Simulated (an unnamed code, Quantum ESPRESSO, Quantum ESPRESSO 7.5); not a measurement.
# Charging Cd(0001), 4 layers, one monolayer of H on top sites

Wanted: the capacitance of Cd(0001), 4 layers, one monolayer of H on top sites by the effective screening medium.

Calculated with Quantum ESPRESSO 7.5; plane-wave DFT, PBE, GBRV ultrasoft pseudopotentials (geometry by the unnamed code with PAW datasets; geometry under PBE).

## Step 1: Starting point

The cell holds 5 atoms: 4 Cd and 1 H. Cell: a = 2.980 Å, b = 2.980 Å, c = 26.430 Å, α = 90.0°, β = 90.0°, γ = 60.0°. It derives from Cd. Vacuum lies along c.

## Step 2: Relaxation with the unnamed code

The geometry comes first, from a plane-wave PAW code, so that the later runs on this slab share one structure.

Contents of input.yaml:

```yaml
crystal:
  lattice:
    - [2.98, 0.0, 0.0]
    - [1.49, 2.5807557033, 0.0]
    - [0.0, 0.0, 26.43042]
  atoms:
    - { symbol: Cd, position: [0.6666666667, 0.6666666667, 0.2951144931] }
    - { symbol: Cd, position: [0.0, 0.0, 0.4014366779] }
    - { symbol: Cd, position: [0.6666666667, 0.6666666667, 0.5077588627] }
    - { symbol: Cd, position: [0.0, 0.0, 0.6140810475] }
    - { symbol: H, position: [0.0, 0.0, 0.6802926325] }
kpoints:
  mp_grid: { grid: [12, 12, 1] }
hamiltonian:
  xc: pbe
scf:
  occupations: { method: fermi_dirac, width: 0.1 }
  convergence: { dr2_threshold: 1.0e-08 }
efield:
  axis: 3
  dipole_correction: true
  ramp_position: 0.97
  ramp_width: 0.04
relax:
  f_tol: 0.01
  constraints: [{ sites: [0, 1] }]
output:
  write_potential: true
  write_density: true
  volumetric_format: npy
```

Run with:

```
dft run input.yaml --threads 4 --pin off --max-ram 8192MiB --backend cpu --events-out ev --progress --plain --runs-dir out
```

Numbers of over 12 decimals in the logs are rounded to 6 here.

What it wrote:

```text
Engine: dft, aarch64-unknown-linux-gnu
Pseudopotentials: kind: paw
Pseudopotential: Cd, paw, valence charge 20, recommended cutoff 420 eV (normal), Cd.paw
Pseudopotential: H, paw, valence charge 1, recommended cutoff 420 eV (normal), H.paw
Functional definition: PBE
  parameter kappa = 0.804
  parameter beta = 0.066725
  exchange = pbe_x(kappa = kappa, mu = beta*pi^2/3)
  correlation = pbe_c(beta = beta)
Crystal: 5 atoms, lattice volume = 203.267 Å³
Basis set: ecut = 420 eV, 3869 PW (Γ), exchange–correlation on 40×40×360 points (8 copies of the dense FFT grid, shifted against one another)
Bands: 49, of which v1, the nominal top of the filled ones, is band 41 counted from 1 (40 counted from 0)
Symmetry: 6 space group operations
Space group: P3m1 (ITA 156), of the structure as read, at distance tolerance 5.9e-5 Å
k-points: 19 of 144 (time reversal used)
Non-local potential: Cd, projectors of the file, l = 0: 3, l = 1: 2, l = 2: 2, l = 3: 1
Non-local potential: H, projectors of the file, l = 0: 2, l = 1: 1
PAW form: soft (Blöchl's): semilocal exchange-correlation on the pseudo side does not see the compensation charge
PAW one-centre angular grid: Cd, 590 points (default); XC on 64 Gauss nodes
PAW one-centre angular grid: H, 110 points (default); XC on 64 Gauss nodes
Initial density: superposition of atomic densities (neutral atoms: chi_scale 0, normalization atom), corrected by the library's trained network
Initial wavefunctions: pseudopotential atomic-orbital guess
Functional: x = pbe(κ = 0.804, μ = 0.219515), c = pbe(β = 0.066725)
SCF iter   1: F=—  HF=-33032.375728 eV  |F-HF|=—  |Δ(HF+E_count)|=         —  Δρ=2.43e-3  dr2=1.33e-1  ethr=1.77e-3  p=-0.077 e·Å  D=-6.86e-2 V/Å  ΔV_dip=1.81 eV  dr2_dipole=5.53e-2  V_vac-E_F(+/−)=5.79/3.97 eV  ⟨swp⟩=10.8  Hψ=4362  notcnv=0  defer=12
efield: sawtooth ramp at fractional position 0.9700 (set: `efield.ramp_position`, or a place that a band, a saddle search or an elastic batch's reference lends), width 0.0400; the density the first Hamiltonian is built on has a dipole p = -0.077 e·Å; the dipole correction subtracts the counter field D = -6.86e-2 V/Å, which shifts the + side's vacuum level by +1.81 eV against the − side's; the planar-averaged density in the ramp window peaks in size at 3.8e-5 e/Å³
preconditioner: auto → LDOS  [insulator: Δε(μ)=0.307 eV  Ē_g=12.273 eV  σ=0.100 eV  W_gap=0.64  n_scr=18 (ndim 8)  ℏωp=18.2 eV  f_vac=0.523  D(μ)=0.77/eV (n_scr^D=6)  ε∞_Penn≈3.2  β→1.0]
SCF iter   2: F=—  HF=-33032.374877 eV  |F-HF|=—  |Δ(HF+E_count)|=   8.51e-4  Δρ=2.26e-3  dr2=4.51e-2  ethr=1.65e-4  p=-0.090 e·Å  D=-8.02e-2 V/Å  ΔV_dip=2.12 eV  dr2_dipole=3.94e-3  V_vac-E_F(+/−)=5.93/3.81 eV  ⟨swp⟩=2.6  Hψ=1613  notcnv=0  defer=34
SCF iter   3: F=—  HF=-33032.369768 eV  |F-HF|=—  |Δ(HF+E_count)|=   5.11e-3  Δρ=8.25e-4  dr2=2.93e-3  ethr=5.57e-5  p=-0.090 e·Å  D=-7.97e-2 V/Å  ΔV_dip=2.11 eV  dr2_dipole=1.78e-5  V_vac-E_F(+/−)=5.89/3.78 eV  ⟨swp⟩=2.0  Hψ=1416  notcnv=0  defer=34
SCF iter   4: F=—  HF=-33032.369254 eV  |F-HF|=—  |Δ(HF+E_count)|=   5.14e-4  Δρ=8.41e-5  dr2=5.82e-5  ethr=3.61e-6  p=-0.089 e·Å  D=-7.96e-2 V/Å  ΔV_dip=2.10 eV  dr2_dipole=2.92e-5  V_vac-E_F(+/−)=5.89/3.79 eV  ⟨swp⟩=2.0  Hψ=1370  notcnv=0  defer=33
SCF iter   5: F=—  HF=-33032.369349 eV  |F-HF|=—  |Δ(HF+E_count)|=   9.50e-5  Δρ=3.18e-5  dr2=5.68e-6  ethr=7.19e-8  p=-0.090 e·Å  D=-8.00e-2 V/Å  ΔV_dip=2.12 eV  dr2_dipole=6.47e-7  V_vac-E_F(+/−)=5.89/3.78 eV  ⟨swp⟩=2.3  Hψ=1426  notcnv=0  defer=33
SCF iter   6: F=—  HF=-33032.369353 eV  |F-HF|=—  |Δ(HF+E_count)|=   4.15e-6  Δρ=9.66e-6  dr2=3.99e-7  ethr=7.01e-9  p=-0.090 e·Å  D=-8.01e-2 V/Å  ΔV_dip=2.12 eV  dr2_dipole=9.83e-8  V_vac-E_F(+/−)=5.89/3.77 eV  ⟨swp⟩=2.0  Hψ=1436  notcnv=0  defer=30
SCF iter   7: F=—  HF=-33032.369353 eV  |F-HF|=—  |Δ(HF+E_count)|=   7.91e-8  Δρ=3.36e-6  dr2=4.56e-8  ethr=4.93e-10  p=-0.090 e·Å  D=-8.02e-2 V/Å  ΔV_dip=2.12 eV  dr2_dipole=1.43e-9  V_vac-E_F(+/−)=5.89/3.77 eV  ⟨swp⟩=2.0  Hψ=1330  notcnv=0  defer=30
SCF iter   8: F=-33032.369353 eV  HF=-33032.369353 eV  |F-HF|=8.33e-9  |Δ(HF+E_count)|=   3.57e-8  Δρ=1.04e-6  dr2=3.92e-9  ethr=1.23e-11  p=-0.090 e·Å  D=-8.02e-2 V/Å  ΔV_dip=2.12 eV  dr2_dipole=2.47e-10  V_vac-E_F(+/−)=5.89/3.77 eV  ⟨swp⟩=9.2  Hψ=5984  notcnv=0
SCF 1 converged in 8 iterations: F = -33032.369353 eV  dr2 = 3.92e-9
  greatest PAW one-centre occupation: 1.000 electrons in one spin orbital (limit 2), on the Cd atom at site 3 (counted from 0), in its partial waves of l = 0
relax step   1: F+E_penalty+E_count = -33032.36935326 eV  Δ(F+E_penalty+E_count) = +0.000e0 eV  max|allowed force component| = 3.153e-1 eV/Å  Δτ_max = 0.0000 Å  (8 SCF iters, accepted)
Initial density: handed on by an earlier stage of this run
Initial wavefunctions: those handed on with the density
iter 1 solved again at ethr=1.21e-4 eV; its pass at ethr=3.10e-3 eV (dr2=9.78e-2 eV) is discarded
SCF iter   1: F=—  HF=-33032.406346 eV  |F-HF|=—  |Δ(HF+E_count)|=         —  Δρ=6.35e-3  dr2=9.51e-2  ethr=1.21e-4  p=-0.090 e·Å  D=-8.02e-2 V/Å  ΔV_dip=2.12 eV  dr2_dipole=2.88e-3  V_vac-E_F(+/−)=5.82/3.70 eV  ⟨swp⟩=1.3  Hψ=3654  notcnv=0  defer=30
efield: sawtooth ramp at fractional position 0.9700 (set: `efield.ramp_position`, or a place that a band, a saddle search or an elastic batch's reference lends), width 0.0400; the density the first Hamiltonian is built on has a dipole p = -0.090 e·Å; the dipole correction subtracts the counter field D = -8.02e-2 V/Å, which shifts the + side's vacuum level by +2.12 eV against the − side's; the planar-averaged density in the ramp window peaks in size at 5.6e-7 e/Å³
preconditioner: auto → LDOS  [metal: Δε(μ)=0.133 eV  Ē_g=12.402 eV  σ=0.100 eV  W_gap=0.32  n_scr=18 (ndim 8)  ℏωp=18.2 eV  f_vac=0.530  D(μ)=0.85/eV (n_scr^D=6)  β→1.0]
SCF iter   2: F=—  HF=-33032.406758 eV  |F-HF|=—  |Δ(HF+E_count)|=   4.12e-4  Δρ=3.84e-3  dr2=9.44e-2  ethr=1.17e-4  p=-0.093 e·Å  D=-8.27e-2 V/Å  ΔV_dip=2.19 eV  dr2_dipole=1.23e-2  V_vac-E_F(+/−)=5.86/3.68 eV  ⟨swp⟩=2.3  Hψ=1530  notcnv=0  defer=30
SCF iter   3: F=—  HF=-33032.389182 eV  |F-HF|=—  |Δ(HF+E_count)|=   1.76e-2  Δρ=8.19e-4  dr2=1.70e-3  ethr=1.16e-4  p=-0.089 e·Å  D=-7.97e-2 V/Å  ΔV_dip=2.11 eV  dr2_dipole=5.41e-5  V_vac-E_F(+/−)=5.80/3.69 eV  ⟨swp⟩=2.0  Hψ=1578  notcnv=0  defer=30
SCF iter   4: F=—  HF=-33032.388894 eV  |F-HF|=—  |Δ(HF+E_count)|=   2.88e-4  Δρ=3.00e-4  dr2=4.07e-4  ethr=2.09e-6  p=-0.089 e·Å  D=-7.95e-2 V/Å  ΔV_dip=2.10 eV  dr2_dipole=1.47e-5  V_vac-E_F(+/−)=5.79/3.69 eV  ⟨swp⟩=3.0  Hψ=1855  notcnv=0  defer=31
[...]
SCF iter   2: F=—  HF=-33032.402237 eV  |F-HF|=—  |Δ(HF+E_count)|=   1.09e-4  Δρ=1.29e-3  dr2=1.02e-2  ethr=1.00e-5  p=-0.088 e·Å  D=-7.84e-2 V/Å  ΔV_dip=2.07 eV  dr2_dipole=1.20e-3  V_vac-E_F(+/−)=5.79/3.72 eV  ⟨swp⟩=2.3  Hψ=1643  notcnv=0  defer=29
SCF iter   3: F=—  HF=-33032.400274 eV  |F-HF|=—  |Δ(HF+E_count)|=   1.96e-3  Δρ=2.99e-4  dr2=3.21e-4  ethr=1.00e-5  p=-0.089 e·Å  D=-7.91e-2 V/Å  ΔV_dip=2.09 eV  dr2_dipole=1.25e-5  V_vac-E_F(+/−)=5.80/3.71 eV  ⟨swp⟩=2.0  Hψ=1409  notcnv=0  defer=29
SCF iter   4: F=—  HF=-33032.400228 eV  |F-HF|=—  |Δ(HF+E_count)|=   4.59e-5  Δρ=1.45e-4  dr2=9.72e-5  ethr=3.96e-7  p=-0.089 e·Å  D=-7.90e-2 V/Å  ΔV_dip=2.09 eV  dr2_dipole=4.32e-7  V_vac-E_F(+/−)=5.80/3.71 eV  ⟨swp⟩=2.9  Hψ=1752  notcnv=0  defer=29
SCF iter   5: F=—  HF=-33032.400208 eV  |F-HF|=—  |Δ(HF+E_count)|=   2.05e-5  Δρ=4.69e-5  dr2=6.82e-6  ethr=1.20e-7  p=-0.089 e·Å  D=-7.89e-2 V/Å  ΔV_dip=2.09 eV  dr2_dipole=1.56e-7  V_vac-E_F(+/−)=5.80/3.71 eV  ⟨swp⟩=2.0  Hψ=1367  notcnv=0  defer=29
SCF iter   6: F=—  HF=-33032.400234 eV  |F-HF|=—  |Δ(HF+E_count)|=   2.61e-5  Δρ=1.28e-5  dr2=3.91e-7  ethr=8.42e-9  p=-0.089 e·Å  D=-7.89e-2 V/Å  ΔV_dip=2.09 eV  dr2_dipole=7.28e-10  V_vac-E_F(+/−)=5.80/3.71 eV  ⟨swp⟩=2.0  Hψ=1368  notcnv=0  defer=26
SCF iter   7: F=—  HF=-33032.400234 eV  |F-HF|=—  |Δ(HF+E_count)|=   2.90e-7  Δρ=3.73e-6  dr2=4.79e-8  ethr=4.83e-10  p=-0.089 e·Å  D=-7.89e-2 V/Å  ΔV_dip=2.08 eV  dr2_dipole=1.45e-9  V_vac-E_F(+/−)=5.80/3.71 eV  ⟨swp⟩=2.3  Hψ=1505  notcnv=0  defer=26
SCF iter   8: F=-33032.400234 eV  HF=-33032.400234 eV  |F-HF|=7.92e-9  |Δ(HF+E_count)|=   3.47e-8  Δρ=6.82e-7  dr2=1.32e-9  ethr=1.23e-11  p=-0.089 e·Å  D=-7.89e-2 V/Å  ΔV_dip=2.08 eV  dr2_dipole=4.96e-10  V_vac-E_F(+/−)=5.80/3.71 eV  ⟨swp⟩=9.1  Hψ=5866  notcnv=0
SCF 3 converged in 8 iterations: F = -33032.400234 eV  dr2 = 1.32e-9
relax step   3: F+E_penalty+E_count = -33032.40023395 eV  Δ(F+E_penalty+E_count) = -1.139e-2 eV  max|allowed force component| = 3.754e-2 eV/Å  Δτ_max = 0.0557 Å  (8 SCF iters, accepted)
SCF iter   1: F=—  HF=-33032.400356 eV  |F-HF|=—  |Δ(HF+E_count)|=         —  Δρ=3.43e-4  dr2=2.88e-4  ethr=2.06e-6  p=-0.089 e·Å  D=-7.89e-2 V/Å  ΔV_dip=2.08 eV  dr2_dipole=1.96e-5  V_vac-E_F(+/−)=5.79/3.71 eV  ⟨swp⟩=3.4  Hψ=1912  notcnv=0  defer=32
efield: sawtooth ramp at fractional position 0.9700 (set: `efield.ramp_position`, or a place that a band, a saddle search or an elastic batch's reference lends), width 0.0400; the density the first Hamiltonian is built on has a dipole p = -0.089 e·Å; the dipole correction subtracts the counter field D = -7.89e-2 V/Å, which shifts the + side's vacuum level by +2.08 eV against the − side's; the planar-averaged density in the ramp window peaks in size at 1.7e-6 e/Å³
preconditioner: auto → LDOS  [metal: Δε(μ)=0.205 eV  Ē_g=12.374 eV  σ=0.100 eV  W_gap=0.46  n_scr=18 (ndim 8)  ℏωp=18.2 eV  f_vac=0.529  D(μ)=0.82/eV (n_scr^D=6)  β→1.0]
SCF iter   2: F=—  HF=-33032.400324 eV  |F-HF|=—  |Δ(HF+E_count)|=   3.24e-5  Δρ=2.14e-4  dr2=3.47e-4  ethr=3.56e-7  p=-0.089 e·Å  D=-7.91e-2 V/Å  ΔV_dip=2.09 eV  dr2_dipole=6.27e-5  V_vac-E_F(+/−)=5.80/3.71 eV  ⟨swp⟩=2.1  Hψ=1579  notcnv=0  defer=32
SCF iter   3: F=—  HF=-33032.400289 eV  |F-HF|=—  |Δ(HF+E_count)|=   3.45e-5  Δρ=4.86e-5  dr2=4.93e-6  ethr=3.56e-7  p=-0.089 e·Å  D=-7.90e-2 V/Å  ΔV_dip=2.09 eV  dr2_dipole=6.12e-7  V_vac-E_F(+/−)=5.80/3.71 eV  ⟨swp⟩=2.0  Hψ=1320  notcnv=0  defer=32
SCF iter   4: F=—  HF=-33032.400330 eV  |F-HF|=—  |Δ(HF+E_count)|=   4.07e-5  Δρ=2.67e-5  dr2=2.82e-6  ethr=6.08e-9  p=-0.089 e·Å  D=-7.90e-2 V/Å  ΔV_dip=2.09 eV  dr2_dipole=4.64e-8  V_vac-E_F(+/−)=5.80/3.71 eV  ⟨swp⟩=3.0  Hψ=1816  notcnv=0  defer=32
SCF iter   5: F=—  HF=-33032.400329 eV  |F-HF|=—  |Δ(HF+E_count)|=   4.86e-7  Δρ=5.55e-6  dr2=8.87e-8  ethr=3.48e-9  p=-0.089 e·Å  D=-7.90e-2 V/Å  ΔV_dip=2.09 eV  dr2_dipole=7.55e-9  V_vac-E_F(+/−)=5.80/3.71 eV  ⟨swp⟩=2.0  Hψ=1367  notcnv=0  defer=32
SCF iter   6: F=-33032.400330 eV  HF=-33032.400330 eV  |F-HF|=5.35e-8  |Δ(HF+E_count)|=   1.05e-7  Δρ=1.74e-6  dr2=4.12e-9  ethr=1.23e-11  p=-0.089 e·Å  D=-7.90e-2 V/Å  ΔV_dip=2.09 eV  dr2_dipole=4.32e-11  V_vac-E_F(+/−)=5.80/3.71 eV  ⟨swp⟩=7.3  Hψ=6183  notcnv=0
SCF 4 converged in 6 iterations: F = -33032.400330 eV  dr2 = 4.12e-9
relax step   4: F+E_penalty+E_count = -33032.40032957 eV  Δ(F+E_penalty+E_count) = -9.562e-5 eV  max|allowed force component| = 5.107e-3 eV/Å  Δτ_max = 0.0096 Å  (6 SCF iters, accepted)
NSCF: frozen V_eff on 19 k-points
the band table was solved once a step of the walk had ended and its energy, with any forces and stress, was formed, with the checks that follow a solve (4782 applications of the Hamiltonian). They found nothing against the state; the energy, forces and stress were not computed again (output.eigenvalues in the input reference)
WARN: The input density's exchange-correlation potential varies sharply where the density is thin. Do not read a vacuum level from v_tot or v_xc, or from such a field of the output density. On a cell that repeats whose density bears no net charge and no dipole along the vacuum's axis use v_es (v_loc + v_h of the components); under efield.dipole_correction with no amplitude use v_es + v_field, which holds any external [...]
SCF converged after 6 iterations
Free energy (F): -33032.400330 eV
Harris-Foulkes:  -33032.400330 eV  (|F-HF|=5.35e-8)
Internal energy: -33032.370680 eV  (E = F + TS)
E sigma→0 (E₀):  -33032.385505 eV
Entropy (-TS):   -0.029650 eV (-5.930 meV/atom)
Fermi energy:    3.527495 eV
Dipole field:    D = -0.079054 V/Å  (p = -0.088804 e·Å, saw-weighted, corrected)
Work function:   Φ+ = 5.7973 eV   Φ− = 3.7078 eV
Levels:          The Fermi level and band energies are counted from a zero that moves with the ramp; work functions are not
--- Per-component energies (eV) ---
  E_band       = -2471.946153
  E_kinetic    = 2032.285742
  E_local      = -127575.226374  (includes V_loc(G=0)·N_el)
  E_nonlocal   = 128.674783
  E_hartree    = 62999.806112
  E_xc         = -717.572384
  E_vxc        = -900.416944  (∫ρ·V_xc dr)
  E_paw        = -16327.239287  (= ΣΔE_a)
  E_vpaw       = -2151.277060  (= ΣTr[D̂ρ^β])
  E_aug_tail   = -0.001023  (compensation charges beyond the density's cutoff)
  E_efield     = 0.003510  (sawtooth field / dipole correction)
  E_vefield    = -5.610413  (∫n·V_field dr)
  E_ewald      = 46426.898241
  E_smearing   = -0.029650  (= −TS)
  E_closure    = -0.000000  (closes the sum)
  Σ components = -33032.400330   (vs F -33032.400330, Δ=0.00e0)
--- Forces (eV/Å), atoms counted from 1 ---
  atom   1  Cd    -0.00000000     0.00000000    -0.10721463
  atom   2  Cd     0.00000000    -0.00000000     0.11106310
  atom   3  Cd    -0.00000000     0.00000000    -0.00099730
  atom   4  Cd     0.00000000    -0.00000000     0.00226179
  atom   5  H     -0.00000000    -0.00000000    -0.00510715
  max |Σ_I F_I| component: 5.82e-6 eV/Å
--- Band table (eV; the first three rows and the last of 19) ---
  k-point 0: bands = [... 37 lower, -4.4368, -3.0026, -1.4098, 0.7359, 3.3057, 5.8190, 7.1169, 8.1936, ... 4 higher]
  k-point 1: bands = [... 37 lower, -4.2332, -2.8278, -1.2541, 0.9465, 3.4588, 5.9643, 7.2768, 8.3534, ... 4 higher]
  k-point 2: bands = [... 37 lower, -3.6954, -2.3242, -0.7999, 1.5333, 3.9142, 6.3962, 7.7526, 8.8277, ... 4 higher]
  k-point 18: bands = [... 37 lower, 3.7131, 3.7485, 4.1287, 4.4149, 4.5507, 4.9211, 5.7631, 6.2111, ... 4 higher]
--- Relaxed structure (4 steps of the walk, 4 accepted, 0 SCFs on fresh bases) ---
  F+E_penalty+E_count = -33032.40032957 eV   max|allowed force component| = 5.107e-3 eV/Å
  atoms:
    - { symbol: Cd, position: [0.666667, 0.666667, 0.2951144931] }
    - { symbol: Cd, position: [0, 0, 0.401437] }
    - { symbol: Cd, position: [0.666667, 0.666667, 0.510074] }
    - { symbol: Cd, position: [-1.4322899232276582e-18, 0, 0.609717] }
    - { symbol: H, position: [-1.8519069933471976e-18, 0, 0.674651] }
```

Wall time 13 s (4 threads of Arm Neoverse V2, shared host); peak memory 0.55 GiB.

Step by step:

```tsv
step	energy less that of the first step (eV)	largest force component (eV/Å)
1	0.0000	0.3153
2	-0.0195	0.2698
3	-0.0309	0.0375
4	-0.0310	0.0051
```

The atoms that moved most (Å):

```tsv
atom	dx	dy	dz	length
H5	0.000	0.000	-0.149	0.149
Cd4	0.000	0.000	-0.115	0.115
Cd3	0.000	0.000	0.061	0.061
```

Final coordinates:

```xyz
5
Lattice="2.9800 0.0000 0.0000 1.4900 2.5808 0.0000 0.0000 0.0000 26.4304" Properties=species:S:1:pos:R:3
Cd    2.9800    1.7205    7.8000
Cd    0.0000    0.0000   10.6101
Cd    2.9800    1.7205   13.4815
Cd    0.0000    0.0000   16.1151
H     0.0000    0.0000   17.8313
```

The relaxation lowers the energy by 6 meV an atom. Held were the atoms numbered 1 and 2; the forces quoted are those on the free ones.

Read from the output:

| Property | Result |
| --- | --- |
| free energy | -33032.4003 eV |
| energy at zero smearing | -33032.3855 eV |
| smearing term TS | 0.02965 eV |
| Fermi energy | 3.527 eV |
| symmetry operations | 6 |
| work function of the upper face | 5.797 eV |
| work function of the lower face | 3.708 eV |
| dipole along the normal | -0.08880 e·Å |

[end of part 1 of 5]

[Logs are printed without paths, hosts, clocks, repeated set-up lines and the standing remarks that a program may print on its own settings, such as how far it seeks lower states.]

[Hosts, paths, dates, database ids (printed as entryN), source tags and the programs' standing remarks are cut or masked in the printed files.]

[Maps of the electrostatic potential energy from the unnamed code leave out the sawtooth potential of an applied field or a dipole correction, so their vacuum need not be flat; planar profiles and work functions include it.]
